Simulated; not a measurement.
# Calculated records

```
! title: 5-layer H-GeGe-H chair (AA) in a perpendicular field
! method: plane-wave DFT, PBE-D3(BJ), built-in PAW (and 1 further level or step)
! program: unnamed code
! settings of one run: cutoff 420 eV, 12×12×1 k-mesh, Fermi-Dirac occupations, smearing width 0.02585 eV, 5 layers, stack 5-layer H-GeGe-H chair (AA), PAW set soft 2
! cost: 6 runs, 23 min in all on 4 threads of Arm Neoverse V1, shared host (the runs of this entry)
! notes: The program’s warnings: xc potential rough in thin density. Semilocal functionals give gaps that are too small, and excitons are not included. Spin-orbit coupling is left out.
! gap without field: 0.854 eV
! ionisation energy, upper face: 4.90 eV
! electron affinity, upper face: 4.04 eV
! equivalent conductor thickness, atoms held: 18.4 Å
CELL_PARAMETERS angstrom
4.04863 0.00000 0.00000
-2.02432 3.50622 0.00000
0.00000 0.00000 41.12400
ATOMIC_POSITIONS crystal
H 0.66667 0.33333 0.21885
Ge 0.66667 0.33333 0.25656
Ge 0.33333 0.66667 0.27442
H 0.33333 0.66667 0.31203
H 0.66667 0.33333 0.33652
Ge 0.66667 0.33333 0.37414
Ge 0.33333 0.66667 0.39187
H 0.33333 0.66667 0.42948
H 0.66667 0.33333 0.45352
Ge 0.66667 0.33333 0.49114
Ge 0.33333 0.66667 0.50886
H 0.33333 0.66667 0.54648
H 0.66667 0.33333 0.57052
Ge 0.66667 0.33333 0.60813
Ge 0.33333 0.66667 0.62586
H 0.33333 0.66667 0.66348
H 0.66667 0.33333 0.68797
Ge 0.66667 0.33333 0.72558
Ge 0.33333 0.66667 0.74344
H 0.33333 0.66667 0.78115
```

[Logs are printed without paths, hosts, clocks, repeated set-up lines and the standing remarks that a program may print on its own settings, such as how far it seeks lower states.]

[Hosts, paths, dates, database ids (printed as entryN), source tags and the programs' standing remarks are cut or masked in the printed files.]

[Maps of the electrostatic potential energy from the program leave out the sawtooth potential of an applied field or a dipole correction, so their vacuum need not be flat; planar profiles and work functions include it.]
